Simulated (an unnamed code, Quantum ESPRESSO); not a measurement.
# honeycomb SbBi, layer by layer, part 4 of 8

Wanted: polarisability and band edges of honeycomb SbBi, layer by layer.

Quantum ESPRESSO 7.5; plane-wave DFT, PBE, GBRV ultrasoft pseudopotentials; geometry by the unnamed code with PAW datasets.

So far. Step 6 (Electrostatic potential, 1 layer): The slope in the vacuum is 0.100 eV/Å for an applied 0.10 V/Å, as it should be. Step 7 (Bands along a path, 1 layer: no field): Along this path the valence top lies at Γ and the conduction bottom at Γ.

## Step 9: Geometry from the unnamed code, 2 layers

Level of this step: plane-wave DFT, PBE-D3(BJ), unnamed-code PAW (unnamed code).

System of this step: honeycomb SbBi, 2 layers, AA' stacking. The cell holds 4 atoms: 2 Bi and 2 Sb. Its edges and angles: a = 4.240 Å, b = 4.240 Å, c = 23.680 Å, α = 90.0°, β = 90.0°, γ = 120.0°. It derives from SbBi. Vacuum lies along c.

input.yaml reads:

```yaml
crystal:
  lattice:
    - [4.24, 0.0, 0.0]
    - [-2.12, 3.671947712, 0.0]
    - [0.0, 0.0, 23.68]
  atoms:
    - { symbol: Bi, position: [0.6666666667, 0.3333333333, 0.3589527027] }
    - { symbol: Sb, position: [0.3333333333, 0.6666666667, 0.4303209459] }
    - { symbol: Bi, position: [0.3333333333, 0.6666666667, 0.5696790541] }
    - { symbol: Sb, position: [0.6666666667, 0.3333333333, 0.6410472973] }
kpoints:
  mp_grid: { grid: [6, 6, 1] }
hamiltonian:
  xc: pbe
  dispersion: d3bj
scf:
  occupations: { method: fermi_dirac, width: 0.05 }
  convergence: { dr2_threshold: 1.0e-08 }
efield:
  axis: 3
  dipole_correction: true
  ramp_position: 0.97
  ramp_width: 0.04
relax:
  f_tol: 0.01
  cell: { fix: [c, alpha, beta] }
output:
  write_potential: true
  write_density: true
  volumetric_format: npy
```

On the command line:

```sh
$ dft run input.yaml --threads 4 --pin off --max-ram 8192MiB --backend cpu --events-out ev --progress --plain --runs-dir out
```

Numbers of over 12 decimals in the logs are rounded to 6 here.

What it wrote:

```text
[...]
Crystal: 4 atoms, lattice volume = 368.675 Å³
Basis set: ecut = 420 eV, 7201 PW (Γ), exchange–correlation on 60×60×320 points (8 copies of the dense FFT grid, shifted against one another)
Bands: 36, of which v1, the nominal top of the filled ones, is band 30 counted from 1 (29 counted from 0)
Symmetry: 6 space group operations
[...]
k-points: 7 of 36 (time reversal used)
[...]
SCF iter   1: F=—  HF=-37762.626085 eV  |F-HF|=—  |Δ(HF+E_count)|=         —  Δρ=1.39e-3  dr2=1.05e-1  ethr=1.77e-3  p=-0.032 e·Å  D=-1.56e-2 V/Å  ΔV_dip=0.37 eV  dr2_dipole=5.32e-2  V_vac-E_F(+/−)=4.27/3.90 eV  ⟨swp⟩=8.9  Hψ=1247  notcnv=0
[...]
SCF iter   9: F=-37762.611877 eV  HF=-37762.611877 eV  |F-HF|=5.31e-10  |Δ(HF+E_count)|=  1.31e-10  Δρ=3.78e-7  dr2=9.61e-10  ethr=1.67e-11  p=-0.076 e·Å  D=-3.73e-2 V/Å  ΔV_dip=0.88 eV  dr2_dipole=5.51e-12  V_vac-E_F(+/−)=4.43/3.55 eV  ⟨swp⟩=9.0  Hψ=1640  notcnv=0
SCF 1 converged in 9 iterations: F = -37762.611877 eV  dr2 = 9.61e-10
[...]
relax step   1: F+E_penalty+E_count = -37762.61187740 eV  Δ(F+E_penalty+E_count) = +0.000e0 eV  max|allowed force component| = 5.950e-1 eV/Å  Δτ_max = 0.0000 Å  P = +0.162 GPa  Ω = 368.675 Å³  fix = [c, alpha, beta]  reactions: c +0.660 GPa  (9 SCF iters, accepted)
Crystal: 4 atoms, lattice volume = 369.656 Å³
[...]
SCF iter  10: F=-37762.713021 eV  HF=-37762.713021 eV  |F-HF|=2.58e-9  |Δ(HF+E_count)|=   2.56e-8  Δρ=5.10e-7  dr2=1.15e-9  ethr=1.67e-11  p=-0.085 e·Å  D=-4.15e-2 V/Å  ΔV_dip=0.98 eV  dr2_dipole=2.04e-15  V_vac-E_F(+/−)=4.57/3.59 eV  ⟨swp⟩=10.0  Hψ=1632  notcnv=0
SCF 2 converged in 10 iterations: F = -37762.713021 eV  dr2 = 1.15e-9
relax step   2: F+E_penalty+E_count = -37762.71302128 eV  Δ(F+E_penalty+E_count) = -1.011e-1 eV  max|allowed force component| = 2.043e-1 eV/Å  Δτ_max = 0.1937 Å  P = +0.087 GPa  Ω = 369.656 Å³  energy of the carried Pulay correction = -6.613e-5 eV  fix = [c, alpha, beta]  reactions: c +0.429 GPa  (10 SCF iters, accepted)
Crystal: 4 atoms, lattice volume = 362.141 Å³
Basis set: ecut = 420 eV, 6949 PW (Γ), exchange–correlation on 60×60×320 points (8 copies of the dense FFT grid, shifted against one another)
[...]
SCF iter   9: F=-37762.730840 eV  HF=-37762.730840 eV  |F-HF|=1.96e-9  |Δ(HF+E_count)|=   3.49e-8  Δρ=4.30e-7  dr2=9.62e-10  ethr=1.67e-11  p=-0.085 e·Å  D=-4.24e-2 V/Å  ΔV_dip=1.00 eV  dr2_dipole=7.22e-13  V_vac-E_F(+/−)=4.51/3.51 eV  ⟨swp⟩=10.0  Hψ=1746  notcnv=0
SCF 3 converged in 9 iterations: F = -37762.730840 eV  dr2 = 9.62e-10
relax step   3: F+E_penalty+E_count = -37762.73083989 eV  Δ(F+E_penalty+E_count) = -1.782e-2 eV  max|allowed force component| = 1.004e-1 eV/Å  Δτ_max = 0.1003 Å  P = -0.039 GPa  Ω = 362.141 Å³  energy of the carried Pulay correction = +4.450e-4 eV  fix = [c, alpha, beta]  reactions: c -0.020 GPa  (9 SCF iters, accepted)
[...]
relax step   4: F+E_penalty+E_count = -37762.73266960 eV  Δ(F+E_penalty+E_count) = -1.830e-3 eV  max|allowed force component| = 4.723e-2 eV/Å  Δτ_max = 0.0235 Å  P = -0.014 GPa  Ω = 361.635 Å³  energy of the carried Pulay correction = +4.798e-4 eV  fix = [c, alpha, beta]  reactions: c -0.009 GPa  (8 SCF iters, accepted)
[...]
relax step   5: F+E_penalty+E_count = -37762.73330343 eV  Δ(F+E_penalty+E_count) = -6.338e-4 eV  max|allowed force component| = 1.455e-3 eV/Å  Δτ_max = 0.0250 Å  P = -0.000 GPa  Ω = 361.479 Å³  energy of the carried Pulay correction = +4.905e-4 eV  fix = [c, alpha, beta]  reactions: c -0.002 GPa  (8 SCF iters, accepted)
[...]
SCF iter   5: F=-37762.732768 eV  HF=-37762.732768 eV  |F-HF|=2.45e-9  |Δ(HF+E_count)|=   1.83e-9  Δρ=5.10e-7  dr2=2.62e-9  ethr=1.67e-11  p=-0.086 e·Å  D=-4.30e-2 V/Å  ΔV_dip=1.02 eV  dr2_dipole=4.39e-10  V_vac-E_F(+/−)=4.51/3.49 eV  ⟨swp⟩=7.0  Hψ=1471  notcnv=0
SCF 6 converged in 5 iterations: F = -37762.732768 eV  dr2 = 2.62e-9
relax step   6: F+E_penalty+E_count = -37762.73276834 eV  Δ(F+E_penalty+E_count) = +5.351e-4 eV  max|allowed force component| = 1.513e-3 eV/Å  Δτ_max = 0.0000 Å  P = +0.001 GPa  Ω = 361.479 Å³  fix = [c, alpha, beta]  reactions: c -0.001 GPa  stress off target by 1.37e-3 GPa on what of the cell is left free  SCF on the basis re-selected at this cell (its energy is not comparable with the rows above)  (5 SCF iters)
basis re-selected at this cell: Δ(F+E_penalty+E_count) = +5.351e-4 eV, ΔP = +0.001 GPa vs the last step (what re-selecting the basis moved, of the pressure what is left beyond the Pulay correction that the steps carried, after the strain that the cell walked since its last selection, with what the two solves' SCF thresholds leave and, on support functions, any second-order correction that the steps lacked; it is no m [...]
SCF converged after 5 iterations
Free energy (F): -37762.732768 eV
[...]
Internal energy: -37762.731419 eV  (E = F + TS)
E sigma→0 (E₀):  -37762.732094 eV
Entropy (-TS):   -0.001349 eV (-0.337 meV/atom)
Fermi energy:    1.068778 eV
Dipole field:    D = -0.043023 V/Å  (p = -0.085945 e·Å, saw-weighted, corrected)
Work function:   Φ+ = 4.5108 eV   Φ− = 3.4920 eV
[...]
--- Forces (eV/Å), atoms counted from 1 ---
  atom   1  Bi    -0.00000000     0.00000000    -0.00151287
  atom   2  Sb     0.00000000    -0.00000000     0.00041938
  atom   3  Bi     0.00000000    -0.00000000     0.00006429
  atom   4  Sb     0.00000000     0.00000000     0.00103092
  max |Σ_I F_I| component: 1.71e-6 eV/Å
--- Stress (GPa, compression-positive) ---
        0.001374       0.000000       0.000000
        0.000000       0.001374       0.000000
        0.000000       0.000000      -0.001173
  P = ⅓ Tr σ = 0.0005 GPa (0.005 kbar)
--- Band table (eV; the first three rows and the last of 7) ---
  k-point 0: bands = [... 26 lower, 0.3965, 0.4649, 0.8797, 0.8797, 1.4018, 2.2909, 3.0627, 3.0627, ... 2 higher]
  k-point 1: bands = [... 26 lower, -0.5935, -0.1319, 0.3504, 0.5731, 1.8348, 2.4807, 3.2558, 3.4689, ... 2 higher]
  k-point 2: bands = [... 26 lower, -0.9166, -0.8441, -0.3627, -0.0516, 1.3147, 2.2087, 3.1020, 3.6865, ... 2 higher]
  k-point 6: bands = [... 26 lower, -1.8691, -1.6790, -1.0329, -0.9090, 1.5944, 2.3367, 3.3260, 3.3747, ... 2 higher]
--- Relaxed structure (5 steps of the walk, 5 accepted, 1 SCFs on fresh bases) ---
[...]
cell:  # Å, volume = 361.4789 Å³
    - [4.198415, 0, 0]
    - [-2.099207, 3.635934, 0]
    - [0, 0, 23.68]
  atoms:
    - { symbol: Bi, position: [0.666667, 0.333333, 0.346632] }
    - { symbol: Sb, position: [0.333333, 0.666667, 0.417960] }
    - { symbol: Bi, position: [0.333333, 0.666667, 0.582004] }
    - { symbol: Sb, position: [0.666667, 0.333333, 0.653404] }
```

It took 13 s on 4 threads of Arm Neoverse V1, shared host; peak memory 0.69 GiB.

The steps of the relaxation:

```
step  energy less that of the first step (eV)  largest force component (eV/Å)  pressure (GPa)  volume (Å³)
   1                                   0.0000                          0.5950            0.16       368.68
   2                                  -0.1011                          0.2043            0.09       369.66
   3                                  -0.1190                          0.1004           -0.04       362.14
   4                                  -0.1208                          0.0472           -0.01       361.64
   5                                  -0.1214                          0.0015            0.00       361.48
  6*                                  -0.1209                          0.0015            0.00       361.48
```

Relaxation steps marked * repeat the geometry before them on a plane-wave basis chosen anew for their cell, so energy and pressure can jump there.

```
cell as run  before  after  change
      a (Å)   4.240  4.198  -1.0 %
      b (Å)   4.240  4.198  -1.0 %
```

The atoms that moved most (Å, along periodic axes as changes of fractional coordinates times the final cell, across vacuum about the mean position):

```
atom     dx     dy      dz  length
 Sb2  0.000  0.000  -0.293   0.293
 Sb4  0.000  0.000   0.293   0.293
 Bi3  0.000  0.000   0.292   0.292
 Bi1  0.000  0.000  -0.292   0.292
```

The relaxed structure:

```cif
data_structure
_symmetry_space_group_name_H-M 'P 1'
_symmetry_Int_Tables_number 1
_cell_length_a 4.1984
_cell_length_b 4.1984
_cell_length_c 23.6800
_cell_angle_alpha 90.000
_cell_angle_beta 90.000
_cell_angle_gamma 120.000
_cell_volume 361.48
loop_
_atom_site_label
_atom_site_type_symbol
_atom_site_fract_x
_atom_site_fract_y
_atom_site_fract_z
_atom_site_occupancy
Bi1 Bi 0.66667 0.33333 0.34663 1
Sb2 Sb 0.33333 0.66667 0.41796 1
Bi3 Bi 0.33333 0.66667 0.58200 1
Sb4 Sb 0.66667 0.33333 0.65340 1
```

Read from the output:

| Quantity | Value |
| --- | --- |
| free energy | -37762.7328 eV |
| energy at zero smearing | -37762.7321 eV |
| smearing term TS | 0.001349 eV |
| Fermi energy | 1.069 eV |
| gap by band count | 0.4349 eV |
| dipole along the normal | -0.08594 e·Å |
| vacuum level at the upper face over a Fermi level inside the gap | 4.511 eV |
| vacuum level at the lower face over a Fermi level inside the gap | 3.492 eV |

## Step 10: Self-consistent run, 2 layers: no field

Level of this step: plane-wave DFT, PBE, GBRV ultrasoft pseudopotentials (Quantum ESPRESSO 7.5).

n2.f0.in reads:

```
&control
  prefix = 'n2.f0'
  outdir = './out'
  pseudo_dir = './pseudo'
  calculation = 'scf'
  tprnfor = .true.
  tefield = .true.
  dipfield = .true.
/
&system
  ibrav = 0
  nat = 4
  ntyp = 2
  ecutwfc = 40
  ecutrho = 200
  occupations = 'smearing'
  smearing = 'fd'
  degauss = 0.004
  edir = 3
  emaxpos = 0.97
  eopreg = 0.04
  eamp = 0.0
  nbnd = 34
/
&electrons
  conv_thr = 1e-09
  mixing_beta = 0.4
  electron_maxstep = 120
  mixing_mode = 'plain'
/
ATOMIC_SPECIES
  Bi  208.9804  bi_pbe_v1.uspp.F.UPF
  Sb  121.7600  sb_pbe_v1.4.uspp.F.UPF
CELL_PARAMETERS angstrom
  4.19841453563531 0.00000000000000 -0.00000000000000
  -2.09920726781765 3.63593364347803 0.00000000000000
  -0.00000000000000 0.00000000000000 23.68000000000000
ATOMIC_POSITIONS crystal
  Bi  0.666666666667 0.333333333333 0.346631566188
  Sb  0.333333333333 0.666666666667 0.417959740273
  Bi  0.333333333333 0.666666666667 0.582004202403
  Sb  0.666666666667 0.333333333333 0.653404491136
K_POINTS automatic
  6 6 1 0 0 0
```

On the command line:

```sh
$ OMP_NUM_THREADS=1 mpirun -n 4 pw.x -nk 2 -in n2.f0.in > n2.f0.out
```

What it wrote:

```text
[banner, memory and clock lines left out]
Program PWSCF v.7.5 starts
[...]
number of electrons       =        60.00
     number of Kohn-Sham states=           34
     kinetic-energy cutoff     =      40.0000  Ry
     charge density cutoff     =     200.0000  Ry
[...]
number of k points=    20  Fermi-Dirac smearing, width (Ry)=  0.0040
[...]
Dense  grid:   116391 G-vectors     FFT dimensions: (  36,  36, 216)
[...]
negative rho (up, down):  9.792E-02 0.000E+00
[...]
Starting wfcs are   36 randomized atomic wfcs
[...]
negative rho (up, down):  9.208E-02 0.000E+00
[...]
estimated scf accuracy    <       3.53485984 Ry
[...]
negative rho (up, down):  9.209E-02 0.000E+00
[...]
estimated scf accuracy    <       0.49018337 Ry
[...]
negative rho (up, down):  9.122E-02 0.000E+00
[...]
estimated scf accuracy    <      38.46250045 Ry
[...]
negative rho (up, down):  9.150E-02 0.000E+00
[...]
estimated scf accuracy    <       0.76083597 Ry
[...]
negative rho (up, down):  9.235E-02 0.000E+00
[...]
estimated scf accuracy    <       0.06071313 Ry
[...]
negative rho (up, down):  9.288E-02 0.000E+00
[...]
estimated scf accuracy    <       0.02335538 Ry
[...]
negative rho (up, down):  9.368E-02 0.000E+00
[...]
estimated scf accuracy    <       0.00671398 Ry
[...]
negative rho (up, down):  9.407E-02 0.000E+00
[...]
estimated scf accuracy    <       0.00128165 Ry
[...]
negative rho (up, down):  9.408E-02 0.000E+00
[...]
estimated scf accuracy    <       0.00046571 Ry
[...]
negative rho (up, down):  9.427E-02 0.000E+00
[...]
estimated scf accuracy    <       0.00026838 Ry
[...]
negative rho (up, down):  9.434E-02 0.000E+00
[...]
estimated scf accuracy    <       0.00006764 Ry
[...]
negative rho (up, down):  9.448E-02 0.000E+00
[...]
estimated scf accuracy    <       0.00003498 Ry
[...]
negative rho (up, down):  9.448E-02 0.000E+00
[...]
estimated scf accuracy    <       0.00000094 Ry
[...]
negative rho (up, down):  9.447E-02 0.000E+00
[...]
estimated scf accuracy    <       0.00000003 Ry
[...]
negative rho (up, down):  9.447E-02 0.000E+00
[...]
estimated scf accuracy    <          8.9E-09 Ry
[...]
negative rho (up, down):  9.447E-02 0.000E+00
[...]
Total length         42.9588 bohr
[...]
estimated scf accuracy    <          1.4E-09 Ry
[...]
negative rho (up, down):  9.447E-02 0.000E+00
[...]
Computed dipole along edir(3) :
        Dipole               -0.1622 Ry au,         -0.4121 Debye
        Dipole field         -0.0008 Ry au,
        Potential amp.        0.0718 Ry
        Total length         42.9588 bohr
[...]
the Fermi energy is     1.0981 ev
!    total energy              =    -740.41265439 Ry
     estimated scf accuracy    <          3.4E-10 Ry
     smearing contrib. (-TS)   =      -0.00014124 Ry
     internal energy E=F+TS    =    -740.41251315 Ry
[...]
one-electron contribution =   -2368.57180453 Ry
     hartree contribution      =    1199.76037029 Ry
     xc contribution           =    -217.24486381 Ry
     ewald contribution        =     645.64364946 Ry
     electric field correction =       0.00013545 Ry
     convergence has been achieved in  17 iterations
     negative rho (up, down):  9.447E-02 0.000E+00
[...]
Total force =     0.004878     Total SCF correction =     0.000113
[...]
```

This step gave:

| Quantity | Value |
| --- | --- |
| free energy | -10073.8274 eV |
| energy at zero smearing | -10073.8264 eV |
| Fermi energy | 1.098 eV |
| dipole along the normal | -0.08580 e·Å |
| valence top, on the run's zero | 0.9100 eV |
| conduction bottom, on the run's zero | 1.349 eV |
| gap by band count | 0.4387 eV |

## Step 11: Potential by pp.x, 2 layers

n2.f0.pot.in reads:

```
&inputpp
  prefix = 'n2.f0'
  outdir = './out'
  filplot = 'n2.f0.pot.dat'
  plot_num = 11
/
```

On the command line:

```sh
$ OMP_NUM_THREADS=1 mpirun -n 4 pp.x -in n2.f0.pot.in > n2.f0.pot.out
```

Numbers from this step:

* slope of the potential above: 1.65e-4 eV/Å
* upper vacuum line continued to the top atoms, over the valence top: 4.710 eV
* slope of the potential below: -2.39e-4 eV/Å
* lower vacuum line continued to the bottom atoms, over the valence top: 3.692 eV
* vacuum level at the upper face over the valence top of the mesh: 4.711 eV
* vacuum level at the lower face over the valence top of the mesh: 3.694 eV

## Step 12: Ground state, 2 layers: field 0.1 V/Å

n2.f1.in, as its differences from the input of step 10:

```diff
@@ -1,3 +1,3 @@
 &control
-  prefix = 'n2.f0'
+  prefix = 'n2.f1'
   outdir = './out'
@@ -21,3 +21,3 @@
   eopreg = 0.04
-  eamp = 0.0
+  eamp = 0.00194469
   nbnd = 34
@@ -29,2 +29,3 @@
   mixing_mode = 'plain'
+  startingpot = 'file'
 /
```

On the command line:

```sh
$ cp -r out/n2.f0.save out/n2.f1.save
$ OMP_NUM_THREADS=1 mpirun -n 4 pw.x -nk 2 -in n2.f1.in > n2.f1.out
```

What it wrote:

```text
[banner, memory and clock lines left out]
Program PWSCF v.7.5 starts
[...]
number of electrons       =        60.00
     number of Kohn-Sham states=           34
     kinetic-energy cutoff     =      40.0000  Ry
     charge density cutoff     =     200.0000  Ry
[...]
number of k points=    20  Fermi-Dirac smearing, width (Ry)=  0.0040
[...]
Dense  grid:   116391 G-vectors     FFT dimensions: (  36,  36, 216)
[...]
The initial density is read from file :
[...]
negative rho (up, down):  9.447E-02 0.000E+00
[...]
Starting wfcs are   36 randomized atomic wfcs
[...]
negative rho (up, down):  9.468E-02 0.000E+00
[...]
estimated scf accuracy    <       0.08804306 Ry
[...]
negative rho (up, down):  9.448E-02 0.000E+00
[...]
estimated scf accuracy    <       5.11740368 Ry
[...]
negative rho (up, down):  9.444E-02 0.000E+00
[...]
estimated scf accuracy    <       0.00305317 Ry
[...]
negative rho (up, down):  9.445E-02 0.000E+00
[...]
estimated scf accuracy    <       0.00062934 Ry
[...]
negative rho (up, down):  9.445E-02 0.000E+00
[...]
estimated scf accuracy    <       0.00034858 Ry
[...]
negative rho (up, down):  9.447E-02 0.000E+00
[...]
estimated scf accuracy    <       0.00019859 Ry
[...]
negative rho (up, down):  9.447E-02 0.000E+00
[...]
estimated scf accuracy    <       0.00005322 Ry
[...]
negative rho (up, down):  9.448E-02 0.000E+00
[...]
estimated scf accuracy    <       0.00001374 Ry
[...]
negative rho (up, down):  9.448E-02 0.000E+00
[...]
estimated scf accuracy    <       0.00000126 Ry
[...]
negative rho (up, down):  9.448E-02 0.000E+00
[...]
estimated scf accuracy    <       0.00000053 Ry
[...]
negative rho (up, down):  9.448E-02 0.000E+00
[...]
estimated scf accuracy    <          3.8E-09 Ry
[...]
negative rho (up, down):  9.448E-02 0.000E+00
[...]
estimated scf accuracy    <          4.5E-09 Ry
[...]
negative rho (up, down):  9.448E-02 0.000E+00
[...]
Computed dipole along edir(3) :
        Dipole               -0.0050 Ry au,         -0.0128 Debye
        Dipole field         -0.0000 Ry au,
        E field amplitude [Ha a.u.]:  1.9447E-03
        Potential amp.        0.1693 Ry
        Total length         42.9588 bohr
[...]
the Fermi energy is     1.1086 ev
!    total energy              =    -740.41232885 Ry
     estimated scf accuracy    <          1.0E-09 Ry
     smearing contrib. (-TS)   =      -0.00018877 Ry
     internal energy E=F+TS    =    -740.41214009 Ry
[...]
one-electron contribution =   -2368.54602327 Ry
     hartree contribution      =    1199.73432924 Ry
     xc contribution           =    -217.24411521 Ry
     ewald contribution        =     645.64364946 Ry
     electric field correction =       0.00001970 Ry
     convergence has been achieved in  13 iterations
     negative rho (up, down):  9.448E-02 0.000E+00
[...]
Total force =     0.005038     Total SCF correction =     0.000237
[...]
```

Read from the output:

```
free energy                          : -10073.8229 eV
energy at zero smearing              : -10073.8216 eV
Fermi energy                         : 1.109 eV
dipole along the normal              : -0.002665 e·Å
valence top, on the run's zero       : 0.9414 eV
conduction bottom, on the run's zero : 1.339 eV
gap by band count                    : 0.3977 eV
```

## Step 13: Electrostatic potential, 2 layers

n2.f1.pot.in reads:

```
&inputpp
  prefix = 'n2.f1'
  outdir = './out'
  filplot = 'n2.f1.pot.dat'
  plot_num = 11
/
```

On the command line:

```sh
$ OMP_NUM_THREADS=1 mpirun -n 4 pp.x -in n2.f1.pot.in > n2.f1.pot.out
```

Numbers from this step:

* slope of the potential above: 0.1001 eV/Å
* upper vacuum line continued to the top atoms, over the valence top: 4.567 eV
* slope of the potential below: 0.09967 eV/Å
* lower vacuum line continued to the bottom atoms, over the valence top: 3.808 eV

The slope in the vacuum is 0.100 eV/Å for an applied 0.10 V/Å, as it should be.

(Continued in part 5 of 8.)

[Logs are printed without paths, hosts, clocks, repeated set-up lines and the standing remarks that a program may print on its own settings, such as how far it seeks lower states.]

[Hosts, paths, dates, database ids (printed as entryN), source tags and the programs' standing remarks are cut or masked in the printed files.]

[Maps of the electrostatic potential energy from the unnamed code leave out the sawtooth potential of an applied field or a dipole correction, so their vacuum need not be flat; planar profiles and work functions include it.]
